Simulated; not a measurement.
# Scatterers in a linear Be chain, part 2 of 5

Aim: how strongly do single defects scatter electrons in this chain?

DFT PBE, plane waves, PAW; relaxation of a chain's period (the session's first sound run).

So far. Step 2 (The relaxed wire): The cell's length comes to 2.156 Å with no moment. That is +21 % against the start, more than a small adjustment.

## (3) The perfect wire

This step: DFT PBE, plane waves, PAW; channels and complex bands of a perfect chain.

At the relaxed period the Bloch states of the perfect chain are found at each energy: those that move forward count the open channels, and those that decay describe how a disturbance dies away inside the wire itself. An energy step of 0.035 eV is under the 0.039 eV that the program asks for its thermal average at 300 K.

input.yaml reads:

```yaml
crystal:
  lattice:
    - [7.5, 0.0, 0.0]
    - [0.0, 7.5, 0.0]
    - [0.0, 0.0, 2.1555388426]
  atoms:
    - { symbol: Be, position: [0.5, 0.5, 0.0] }
kpoints:
  mp_grid: { grid: [1, 1, 38] }
scf:
  occupations: { method: fermi_dirac, width: 0.05 }
hamiltonian:
  xc: pbe
output:
  transmission:
    e_range: [-2, 2]
    de: 0.035
    kmesh: [1, 1]
    reduced_basis: true
    leads: [[0, 0]]
```

Launch:

```sh
dft run input.yaml --threads 4 --pin off --max-ram 8192MiB --backend cpu --events-out ev --progress --plain --runs-dir out
```

Numbers of over 12 decimals in the logs are rounded to 6 here.

The log of the run:

```text
[...]
Crystal: 1 atoms, lattice volume = 121.249 Å³
Basis set: ecut = 420 eV, 2351 PW (Γ)
Bands: 5, of which v1, the nominal top of the filled ones, is band 1 counted from 1 (0 counted from 0)
Symmetry: 16 space group operations
[...]
k-points: 20 of 38
[...]
SCF iter   1: F=—  HF=-90.395913 eV  |F-HF|=—  |Δ(HF+E_count)|=         —  Δρ=4.44e-3  dr2=4.25e-2  ethr=1.77e-3  ⟨swp⟩=5.2  Hψ=1087  notcnv=0
[...]
SCF iter   6: F=-90.385003 eV  HF=-90.385003 eV  |F-HF|=8.22e-10  |Δ(HF+E_count)|=   6.18e-8  Δρ=9.65e-7  dr2=1.73e-9  ethr=5.00e-9  ⟨swp⟩=3.4  Hψ=461  notcnv=0
SCF 1 converged in 6 iterations: F = -90.385003 eV  dr2 = 1.73e-9
[...]
transmission: 3 of 18 steps passed
transmission: 6 of 18 steps passed
[...]
transmission: 18 of 18 steps passed
Second SCF, for the conductance: iteration 1, dr2 1.645e-5 eV
Second SCF, for the conductance: iteration 2, dr2 1.526e-6 eV
Second SCF, for the conductance: iteration 3, dr2 1.948e-8 eV
transmission: 3 of 18 steps passed
transmission: 6 of 18 steps passed
[...]
transmission: 18 of 18 steps passed
SCF converged after 6 iterations
Free energy (F): -90.385003 eV
[...]
Internal energy: -90.383403 eV  (E = F + TS)
E sigma→0 (E₀):  -90.384203 eV
Entropy (-TS):   -0.001600 eV (-1.600 meV/atom)
Fermi energy:    -2.366665 eV
[...]
--- Band table (eV; the first three rows and the last of 20) ---
[...]
--- Transmission ---
  basis      : 497 plane waves across, 3 finite elements along
  points     : 1, standing for a mesh of 1 x 1
  filling    : by a second SCF (3 iterations) under fermi_dirac of width 0.025852 eV on a mesh of 1 x 1 x 49, whose Fermi level is -2.344933 eV
  energies   : 115 from -2.000000 to 1.990000 eV about the Fermi level, 0.035000 eV apart; the leads are filled to 0.000000 eV, and channels, transmission and decay are at -0.005000 eV
  crystal 0  : Be1, at the sites [0, 0], period 2.1555 Å: whole cells are its period
    offset         : up to 0.0000 Å between an atom of the period and one for which it stands
    filled         : 0.1 meV over the level at which it is neutral
    channels       : 0.000000e0 a spin
    conductance    : 1.9499e11 S/m² at 300 K; may be off by some 0.4 % by where its bands' edges are placed, 0.1 % from the distance to neutral
    slowest decay  : 0.1316 /Å at (0.0000, 0.0000)
```

Run time: 12 s. Hardware: 4 threads of Arm Neoverse V1, shared host; peak memory 0.37 GiB.

Reading the cycles: dr2 is the Hartree energy of the density residual (eV), the measure of convergence; HF is the Harris–Foulkes estimate of the energy, which meets the free energy F at convergence.

Numbers from this step:

| Item | Value |
| --- | --- |
| channels at the energy nearest the Fermi level, one spin | 0 |
| conductance of the lead as this run defines it | 0.001416 G₀ |
| slowest decay in the lead at the energy nearest the Fermi level | 0.1316 Å⁻¹ |
| band gap | 0.3979 eV |

Table of open channels of the lead, one spin by energy, zero at the Fermi level:

energy (eV), open channels of the lead, one spin and a bar:
```
   -2.000       1.00 ###############
   -1.790       1.00 ###############
   -1.615       1.00 ###############
   -1.405       1.00 ###############
   -1.195       1.00 ###############
   -0.985       1.00 ###############
   -0.810       1.00 ###############
   -0.600       1.00 ###############
   -0.390       1.00 ###############
   -0.215       1.00 ###############
   -0.005       0.00 
    0.205       0.00 
    0.415       2.00 ##############################
    0.590       2.00 ##############################
    0.800       2.00 ##############################
    1.010       2.00 ##############################
    1.185       2.00 ##############################
    1.395       2.00 ##############################
    1.605       2.00 ##############################
    1.815       2.00 ##############################
```

The slowest values at each energy, most degenerate partners merged, listed up to 1.5 1/Å. Table of Im kz of the slowest decaying states by energy, zero at the Fermi level:

| energy (eV) | decay 1 (Å⁻¹) | decay 2 (Å⁻¹) | decay 3 (Å⁻¹) | decay 4 (Å⁻¹) |
| --- | --- | --- | --- | --- |
| -2.0000 | 0.772 | 1.12 | 1.25 | 1.41 |
| -1.7550 | 0.728 | 1.09 | 1.22 | 1.39 |
| -1.5100 | 0.681 | 1.06 | 1.20 | 1.37 |
| -1.2650 | 0.631 | 1.03 | 1.17 | 1.34 |
| -0.9850 | 0.568 | 0.993 | 1.14 | 1.32 |
| -0.7400 | 0.507 | 0.958 | 1.11 | 1.29 |
| -0.4950 | 0.437 | 0.922 | 1.08 | 1.27 |
| -0.2500 | 0.354 | 0.885 | 1.05 | 1.24 |
| -0.0050 | 0.132 | 0.242 | 0.845 | 1.02 |
| 0.2400 | 0.196 | 0.804 | 0.985 | 1.19 |
| 0.4850 | 0.237 | 0.761 | 0.951 | 1.16 |
| 0.7650 | 0.270 | 0.708 | 0.912 | 1.13 |
| 1.0100 | 0.290 | 0.658 | 0.876 | 1.10 |
| 1.2550 | 0.306 | 0.604 | 0.838 | 1.07 |
| 1.5000 | 0.316 | 0.545 | 0.799 | 1.04 |
| 1.7450 | 0.323 | 0.478 | 0.758 | 1.01 |

By hand: the program gives 1.9499 × 10^11 S/m² over the cell's cross-section of 56.25 Å² = 5.625 × 10^-19 m², so one cell conducts 1.097 × 10^-7 S. Divided by G0 = 2e²/h = 7.748 × 10^-5 S this is 0.00142 G0, a resistance of 9117 kΩ.

At the computed energy nearest the Fermi level there are 0 channels a spin, and the thermal average gives 0.00142 G₀; the gap is 0.40 eV.

## (4) Relaxation of the scattering region, spin collinear, start atoms

This step: DFT PBE, plane waves, PAW; relaxation of a junction in a chain, ends held.

System of this step: linear Be chain, two Be replaced by Mo, 2 periods apart. The cell holds 16 atoms: 14 Be and 2 Mo. Its edges and angles: a = 7.500 Å, b = 7.500 Å, c = 36.577 Å, α = 90.0°, β = 90.0°, γ = 90.0°. Regions: held atoms, 8 atoms (8 Be); free atoms, 8 atoms (6 Be and 2 Mo). Vacuum lies along a and b. The structure's axis is c.

8 atoms at the defect are free to relax, while 8 stay where the perfect chain has them, so that the ends still repeat as a lead.

input.yaml reads:

```yaml
crystal:
  lattice:
    - [7.5, 0.0, 0.0]
    - [0.0, 7.5, 0.0]
    - [0.0, 0.0, 36.5766214809]
  atoms:
    - { symbol: Be, position: [0.5, 0.5, 0.0] }
    - { symbol: Be, position: [0.5, 0.5, 0.058932147] }
    - { symbol: Be, position: [0.5, 0.5, 0.117864294] }
    - { symbol: Be, position: [0.5, 0.5, 0.176796442] }
    - { symbol: Be, position: [0.5, 0.5, 0.235728589] }
    - { symbol: Be, position: [0.5, 0.5, 0.294660736] }
    - { symbol: Be, position: [0.5, 0.5, 0.353592883] }
    - { symbol: Mo, position: [0.5, 0.5, 0.426796442], spin: 3.0 }
    - { symbol: Be, position: [0.5, 0.5, 0.5] }
    - { symbol: Mo, position: [0.5, 0.5, 0.573203558], spin: 3.0 }
    - { symbol: Be, position: [0.5, 0.5, 0.646407117] }
    - { symbol: Be, position: [0.5, 0.5, 0.705339264] }
    - { symbol: Be, position: [0.5, 0.5, 0.764271411] }
    - { symbol: Be, position: [0.5, 0.5, 0.823203558] }
    - { symbol: Be, position: [0.5, 0.5, 0.882135706] }
    - { symbol: Be, position: [0.5, 0.5, 0.941067853] }
magnetization:
  spin_polarized: true
kpoints:
  mp_grid: { grid: [1, 1, 2] }
scf:
  occupations: { method: fermi_dirac, width: 0.05 }
hamiltonian:
  xc: pbe
relax:
  constraints: [{ sites: [0, 1, 2, 3, 12, 13, 14, 15] }]
  f_tol: 0.03
  max_steps: 40
```

The log of the run:

```text
Warning: crystal.symmetry: narrowed to the stabiliser of the relax constraints — unitary ops 16 → 8; lowered at sites 4, 12 (the operations that carried what is held of a site onto what its image site leaves free; the constrained walk keeps no symmetry that its constraints do not admit)
[...]
Crystal: 16 atoms, lattice volume = 2057.435 Å³
Basis set: ecut = 420 eV, 40195 PW (Γ), exchange–correlation on 108×108×500 points (8 copies of the dense FFT grid, shifted against one another)
Bands: 47, of which v1, the nominal top of the filled ones, is band 28 counted from 1 (27 counted from 0)
Symmetry: 8 space group operations
k-points: 2
[...]
Starting moments: Σ|m| = 6 μB on 2 of 16 sites
[...]
SCF iter   1: F=—  HF=-11167.900749 eV  |F-HF|=—  |Δ(HF+E_count)|=         —  Δρ=1.29e-2 (↑1.07e-2 ↓1.29e-2)  dr2=1.60e1  dr2_m=4.85e-1  M=8.748 μB ∫|m|=8.914 μB  β_m=0.30  ethr=3.10e-3  ⟨swp⟩=17.0  Hψ=1536  notcnv=0  defer=1
[...]
spin=Collinear: Resta preconditioning applied to the charge; magnetization (m = ρ↑ − ρ↓) channel mixes plain (no charge-response kernel on spin).
SCF iter   2: F=—  HF=-11166.640659 eV  |F-HF|=—  |Δ(HF+E_count)|=    1.26e0  Δρ=9.16e-3 (↑9.16e-3 ↓8.57e-3)  dr2=8.30e0  dr2_m=5.78e-1  M=9.576 μB ∫|m|=9.655 μB  β_m=0.45  ethr=3.10e-3  ⟨swp⟩=4.8  Hψ=437  notcnv=0
[...]
SCF iter  30: F=-11166.498747 eV  HF=-11166.498746 eV  |F-HF|=7.95e-7  |Δ(HF+E_count)|=   2.22e-6  Δρ=5.09e-6 (↑5.09e-6 ↓4.68e-6)  dr2=1.41e-6  dr2_m=3.45e-7  M=-0.000 μB ∫|m|=10.398 μB  ethr=4.02e-8  ⟨swp⟩=3.0  Hψ=579  notcnv=0
WARN: the starting moments were not kept: 1 of 2 ended reversed and 1 kept their direction, counting a site from 0.1 μB. The largest reversed, site 9 (counted from 0, in the order of the report's site_moments_mub), started with +3.0 μB and closes at -3.2e0 μB in its sphere. The net magnetisation is 1.4e-4 μB in size, at most 0.1 of the 6 μB that the starting moments add up to as vectors. The SCF closed on another mag [...]
SCF 1 converged in 30 iterations: F = -11166.498747 eV  dr2 = 1.41e-6
[...]
relax step   1: F+E_penalty+E_count = -11166.49874674 eV  Δ(F+E_penalty+E_count) = +0.000e0 eV  max|allowed force component| = 7.750e-1 eV/Å  Δτ_max = 0.0000 Å  (30 SCF iters, dr2 threshold 2.25e-5 eV, accepted)
[...]
Starting moments: Σ|m| = 6 μB on 2 of 16 sites; this step starts from the density that it was given
[...]
SCF iter   8: F=-11166.619922 eV  HF=-11166.619921 eV  |F-HF|=9.07e-7  |Δ(HF+E_count)|=   9.07e-5  Δρ=1.21e-5 (↑1.12e-5 ↓1.21e-5)  dr2=7.79e-6  dr2_m=2.04e-6  M=-0.000 μB ∫|m|=10.460 μB  ethr=3.23e-8  ⟨swp⟩=4.8  Hψ=500  notcnv=0
the starting moments were not kept: 1 of 2 ended reversed and 1 kept their direction, counting a site from 0.1 μB. The largest reversed, site 9 (counted from 0, in the order of the report's site_moments_mub), started with +3.0 μB and closes at -3.0e0 μB in its sphere. The net magnetisation is 4.9e-4 μB in size, at most 0.1 of the 6 μB that the starting moments add up to as vectors.
SCF 2 converged in 8 iterations: F = -11166.619922 eV  dr2 = 7.79e-6
relax step   2: F+E_penalty+E_count = -11166.61992223 eV  Δ(F+E_penalty+E_count) = -1.212e-1 eV  max|allowed force component| = 2.413e-1 eV/Å  Δτ_max = 0.1985 Å  (8 SCF iters, dr2 threshold 3.75e-5 eV, accepted)
SCF iter   1: F=—  HF=-11166.609714 eV  |F-HF|=—  |Δ(HF+E_count)|=         —  Δρ=1.30e-3 (↑1.12e-3 ↓1.30e-3)  dr2=3.48e-2  dr2_m=2.38e-2  M=0.002 μB ∫|m|=10.484 μB  β_m=0.65  ethr=2.58e-4  ⟨swp⟩=4.2  Hψ=496  notcnv=0  defer=8
[...]
SCF iter   8: F=-11166.633303 eV  HF=-11166.633302 eV  |F-HF|=7.60e-7  |Δ(HF+E_count)|=   1.16e-5  Δρ=5.54e-6 (↑4.39e-6 ↓5.54e-6)  dr2=6.04e-7  dr2_m=3.92e-7  M=0.000 μB ∫|m|=10.466 μB  ethr=6.50e-9  ⟨swp⟩=3.0  Hψ=591  notcnv=0
[...]
SCF 3 converged in 8 iterations: F = -11166.633303 eV  dr2 = 6.04e-7
[...]
relax step   3: F+E_penalty+E_count = -11166.63330255 eV  Δ(F+E_penalty+E_count) = -1.338e-2 eV  max|allowed force component| = 2.984e-2 eV/Å  Δτ_max = 0.0652 Å  (8 SCF iters, dr2 threshold 3.64e-6 eV, accepted)
[...]
relax step   4: F+E_penalty+E_count = -11166.63330384 eV  Δ(F+E_penalty+E_count) = -1.290e-6 eV  max|allowed force component| = 3.107e-2 eV/Å  Δτ_max = 0.0000 Å  (5 SCF iters, accepted)
SCF iter   1: F=—  HF=-11166.631405 eV  |F-HF|=—  |Δ(HF+E_count)|=         —  Δρ=4.18e-4 (↑3.71e-4 ↓4.18e-4)  dr2=2.62e-3  dr2_m=2.51e-3  M=0.000 μB ∫|m|=10.467 μB  β_m=0.65  ethr=7.24e-5  ⟨swp⟩=3.2  Hψ=429  notcnv=0  defer=5
[...]
SCF iter   9: F=-11166.633704 eV  HF=-11166.633704 eV  |F-HF|=5.82e-9  |Δ(HF+E_count)|=   9.42e-8  Δρ=5.31e-7 (↑5.13e-7 ↓5.31e-7)  dr2=7.36e-9  dr2_m=4.33e-9  M=0.000 μB ∫|m|=10.465 μB  ethr=6.31e-11  ⟨swp⟩=2.0  Hψ=602  notcnv=0
[...]
SCF 5 converged in 9 iterations: F = -11166.633704 eV  dr2 = 7.36e-9
relax step   5: F+E_penalty+E_count = -11166.63370384 eV  Δ(F+E_penalty+E_count) = -4.000e-4 eV  max|allowed force component| = 6.929e-3 eV/Å  Δτ_max = 0.0197 Å  (9 SCF iters, accepted)
NSCF: frozen V_eff on 2 k-points
the band table was solved once a step of the walk had ended and its energy, with any forces and stress, was formed, with the checks that follow a solve (1020 applications of the Hamiltonian). They found nothing against the state; the energy, forces and stress were not computed again (output.eigenvalues in the input reference)
SCF converged after 9 iterations
Magnetization: 0.0000 μB (28.0000 up, 28.0000 down)
Absolute magnetization: 10.4663 μB (∫|ρ↑−ρ↓|, with the PAW one-centre terms)
[...]
Per-site moments (μB) at R_I (Å): [(1.1891032099518877e-6, 0.889160), (0.000114355, 0.889160), (0.000395989, 0.889160), (0.00119365, 0.889160), (0.00366139, 0.919596), (0.011817, 0.919708), (0.045238, 0.921936), (3.015733, 1.050766), (0.000188392, 1.079090), (-3.016491, 1.051013), (-0.045377, 0.922363), (-0.011964, 0.920027), (-0.00349403, 0.889160), (-0.00119358, 0.889160), (-0.000375917, 0.889160), (-0.000109359, 0.889160)]
Free energy (F): -11166.633704 eV
[...]
Internal energy: -11166.608657 eV  (E = F + TS)
E sigma→0 (E₀):  -11166.621181 eV
Entropy (-TS):   -0.025046 eV (-1.565 meV/atom)
Fermi energy:    -2.291213 eV
[...]
--- Forces (eV/Å), atoms counted from 1 ---
  atom   1  Be     0.00000000     0.00000000     0.00028347
  atom   2  Be     0.00000000     0.00000000     0.00239409
  atom   3  Be     0.00000000     0.00000000     0.00387467
  atom   4  Be     0.00000000     0.00000000     0.38507122
  atom   5  Be     0.00000000     0.00000000     0.00064206
  atom   6  Be    -0.00000000     0.00000000     0.00035707
  atom   7  Be    -0.00000000     0.00000000     0.00130692
  atom   8  Mo     0.00000000     0.00000000    -0.00602997
  atom   9  Be    -0.00000000     0.00000000     0.00033679
  atom  10  Mo     0.00000000     0.00000000     0.00692932
  atom  11  Be     0.00000000     0.00000000    -0.00057167
  atom  12  Be     0.00000000     0.00000000     0.00001136
  atom  13  Be     0.00000000     0.00000000    -0.38451923
  atom  14  Be     0.00000000     0.00000000    -0.00451315
  atom  15  Be    -0.00000000     0.00000000    -0.00385313
  atom  16  Be     0.00000000     0.00000000    -0.00174128
  max |Σ_I F_I| component: 2.15e-5 eV/Å
--- Band table (eV) ---
  k-point 0 ↑: bands = [... 24 lower, -3.1943, -3.1336, -2.6528, -2.5064, -2.0667, -2.0667, -1.9432, -1.9432, ... 15 higher]
  k-point 1 ↑: bands = [... 24 lower, -3.2025, -2.9455, -2.7899, -2.4580, -2.0678, -2.0678, -1.9369, -1.9369, ... 15 higher]
  k-point 0 ↓: bands = [... 24 lower, -3.1977, -3.1334, -2.6529, -2.5067, -2.0663, -2.0663, -1.9429, -1.9429, ... 15 higher]
  k-point 1 ↓: bands = [... 24 lower, -3.2032, -2.9459, -2.7901, -2.4583, -2.0675, -2.0675, -1.9365, -1.9365, ... 15 higher]
--- Relaxed structure (5 steps of the walk, 5 accepted, 0 SCFs on fresh bases) ---
  F+E_penalty+E_count = -11166.63370384 eV   max|allowed force component| = 6.929e-3 eV/Å
  atoms:
    - { symbol: Be, position: [0.5, 0.5, 0.0] }
    - { symbol: Be, position: [0.5, 0.5, 0.058932] }
    - { symbol: Be, position: [0.5, 0.5, 0.117864] }
    - { symbol: Be, position: [0.5, 0.5, 0.176796442] }
    - { symbol: Be, position: [0.5, 0.5, 0.237746] }
    - { symbol: Be, position: [0.5, 0.5, 0.298703] }
    - { symbol: Be, position: [0.5, 0.5, 0.359807] }
    - { symbol: Mo, position: [0.5, 0.5, 0.429450] }
    - { symbol: Be, position: [0.5, 0.5, 0.500981] }
    - { symbol: Mo, position: [0.5, 0.5, 0.572501] }
    - { symbol: Be, position: [0.5, 0.5, 0.642161] }
    - { symbol: Be, position: [0.5, 0.5, 0.703293] }
    - { symbol: Be, position: [0.5, 0.5, 0.764271411] }
    - { symbol: Be, position: [0.5, 0.5, 0.823203558] }
    - { symbol: Be, position: [0.5, 0.5, 0.882135706] }
    - { symbol: Be, position: [0.5, 0.5, 0.941068] }
```

Elapsed: 72 s, on 4 threads; peak memory 2.7 GiB.

The steps of the relaxation:

| step | energy less that of the first step (eV) | largest force component (eV/Å) |
| --- | --- | --- |
| 1 | 0.0000 | 0.7750 |
| 2 | -0.1212 | 0.2413 |
| 3 | -0.1346 | 0.0298 |
| 4 | -0.1346 | 0.0311 |
| 5 | -0.1350 | 0.0069 |

The atoms that moved most (Å):

| atom | dx | dy | dz | length |
| --- | --- | --- | --- | --- |
| Be7 | 0.000 | 0.000 | 0.227 | 0.227 |
| Be11 | 0.000 | 0.000 | -0.155 | 0.155 |
| Be6 | 0.000 | 0.000 | 0.148 | 0.148 |
| Mo8 | 0.000 | 0.000 | 0.097 | 0.097 |
| Be12 | 0.000 | 0.000 | -0.075 | 0.075 |
| Be5 | 0.000 | 0.000 | 0.074 | 0.074 |
| Be9 | 0.000 | 0.000 | 0.036 | 0.036 |
| Mo10 | 0.000 | 0.000 | -0.026 | 0.026 |

This step gave:

* energy at zero smearing: -11166.6212 eV
* absolute moment: 10.47 μB

Site moment by atom:

| atom | site moment (μB) |
| --- | --- |
| Be1 | 0.00 |
| Be2 | 0.00 |
| Be3 | 0.00 |
| Be4 | 0.00 |
| Be5 | 0.00 |
| Be6 | 0.01 |
| Be7 | 0.05 |
| Mo8 | 3.02 |
| Be9 | 0.00 |
| Mo10 | -3.02 |
| Be11 | -0.05 |
| Be12 | -0.01 |
| Be13 | 0.00 |
| Be14 | 0.00 |
| Be15 | 0.00 |
| Be16 | 0.00 |

The largest force component on a free atom ends at 0.007 eV/Å, under the limit of 0.03. The first Mo ends nearest to Be at 2.55 Å and Be at 2.62 Å; its sphere holds +3.02 μB.

[end of part 2 of 5]

[Logs are printed without paths, hosts, clocks, repeated set-up lines and the standing remarks that a program may print on its own settings, such as how far it seeks lower states.]

[Hosts, paths, dates, database ids (printed as entryN), source tags and the programs' standing remarks are cut or masked in the printed files.]
